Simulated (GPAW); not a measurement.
## Pt(111): dipole along the normal against field, fitted and tested on a withheld row

System: Pt(111), 7 Pt in the cell. Cell as run: a = 2.772, b = 2.772, c = 27.579 Å, angles 90.0, 90.0, 60.0°, 7 atoms. From the study “Screening of a field by a 7-layer slab of Pt(111)”.

Method: GPAW, PAW setups; slab in vacuum, relaxation; induced dipole against applied field (GPAW 26.7.0). Settings shared by all rows: cutoff 400 eV. The in-plane lattice was kept as typed, which isn't the functional's own and leaves some strain; spin-orbit coupling and temperature are left out.

Computed values, one withheld:

| field (V/Å) | dipole along the normal (e·Å) |
| --- | --- |
| -0.2 | -0.1265 |
| -0.1 | ? |
| -0.05 | -0.0330 |
| 0 | -0.0017 |
| 0.05 | 0.0293 |
| 0.1 | 0.0605 |

What dipole along the normal should the row at field = -0.1 V/Å hold? Fit a suitable law to the other rows.

**Law.** In a weak field the induced dipole is proportional to the field, so the points should lie on a straight line whose intercept is the permanent dipole. In symbols, p = c0 + c1 F, with dipole along the normal in e·Å.

**Fit.** Least squares on 5 rows: the means are -0.02 for F and -0.01428 for the value; the sums about the means are Sxx = 0.053 and Sxy = 0.033037. So c1 = Sxy/Sxx = 0.62334 and c0 = -0.01428 − c1 × (-0.02) = -0.0018132.

| field (V/Å) | computed | fit | computed − fit |
| --- | --- | --- | --- |
| -0.2 | -0.1265 | -0.12648 | -0.00002 |
| -0.05 | -0.0330 | -0.03298 | -0.00002 |
| 0 | -0.0017 | -0.00181 | 0.00011 |
| 0.05 | 0.0293 | 0.02935 | -0.00005 |
| 0.1 | 0.0605 | 0.06052 | -0.00002 |

The slope, 0.623 e Å²/V, is the response of the cell; times 14.40 eV Å it is a polarisability volume α of 8.98 Å³. Over the cell's area of 6.654 Å², 4πα/A = 17 Å, which in a slab model is d (1 − 1/ε).

**Prediction.** At field = -0.1 V/Å the law predicts -0.06415 e·Å. The computed value is -0.0641 e·Å, within one unit of its last digit of the prediction. The row lies between fitted rows, so this is an interpolation. The miss is of the size of the rounding of the printed values.

Measured cost of this study's runs, whether or not they are used above (GPAW, whole script, PBE, Pt, 7 atoms, k-mesh 13×13, cutoff 400 eV): 6 runs, 11 to 46 min each, on 1 thread of Arm Neoverse V2, shared host.

[Hosts, paths, dates, database ids (printed as entryN), source tags and the programs' standing remarks are cut or masked in the printed files.]
